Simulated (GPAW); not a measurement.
Computed results, one entry a study.

## zinc-blende (GaP)₁₋ₓ(InP)ₓ at x = 0.125: the P K absorption edge

The cell holds 16 atoms: 7 Ga, 8 P and 1 In. Its edges and angles: a = 7.783 Å, b = 7.783 Å, c = 7.783 Å, α = 60.0°, β = 60.0°, γ = 60.0°. 16-atom zinc-blende cell, 1 of 8 Ga sites taken by In at random, lattice constants typed for the ends and interpolated (Vegard), atoms relaxed.

```yaml
method: X-ray absorption from dipole matrix elements to empty bands, plane-wave PAW LDA (and 2 further levels or steps)
program: GPAW 26.7.0
settings_of_one_run: absorber element P, edge K, core hole XCH, cutoff 400 eV, 3×3×3 k-mesh, smearing width 0.04 eV, charge keyword -1 e, hole distance 7.783 Å, k mesh spectrum 4×4×4, empty bands 171, core width tabulated 0.53 eV
cost: 6 runs, 13 min in all on 4 MPI ranks of Arm Neoverse V2, shared host (the runs of this entry)
absorber_and_edge: P K, atom 2 of the ground-state input (counted from 1)
surroundings: 4 Ga at 2.38 Å (tetrahedral)
highest_intensity_below_16_ev: 3.9 eV above the zero, height 2.35
photon_energy_of_the_zero_with_the_added_terms: 2131.4 eV (raw 2147.2 eV; LDA puts this hole about 8 eV below PBE, itself good to a few eV)
```

The P K edge of atom 2, with 4 Ga at 2.38 Å (tetrahedral), has its highest intensity of the first 16 eV at 3.9 eV above the zero, near 2135 eV in photon energy (LDA puts this hole about 8 eV below PBE, itself good to a few eV), 2.4 times the mean level of the first 20 eV (Gaussian full width 0.9 eV up to 4 eV, rising linearly to 3.5 eV at 25 eV). The mesh is coarse (0.25 Å⁻¹ between points), so small maxima may be mesh ripples.

[Logs are printed without paths, hosts, clocks, repeated set-up lines and the standing remarks that a program may print on its own settings, such as how far it seeks lower states.]

[Hosts, paths, dates, database ids (printed as entryN), source tags and the programs' standing remarks are cut or masked in the printed files.]

[Lists of maxima count a maximum above −3 eV only where it reaches 4 % of the highest in the window and stands out from its surroundings by 2 % of it (1.5 % where it reaches 55 %); shoulders and weaker maxima are passed over, and of the rest the first, up to two pre-edge ones and the few strongest are named.]
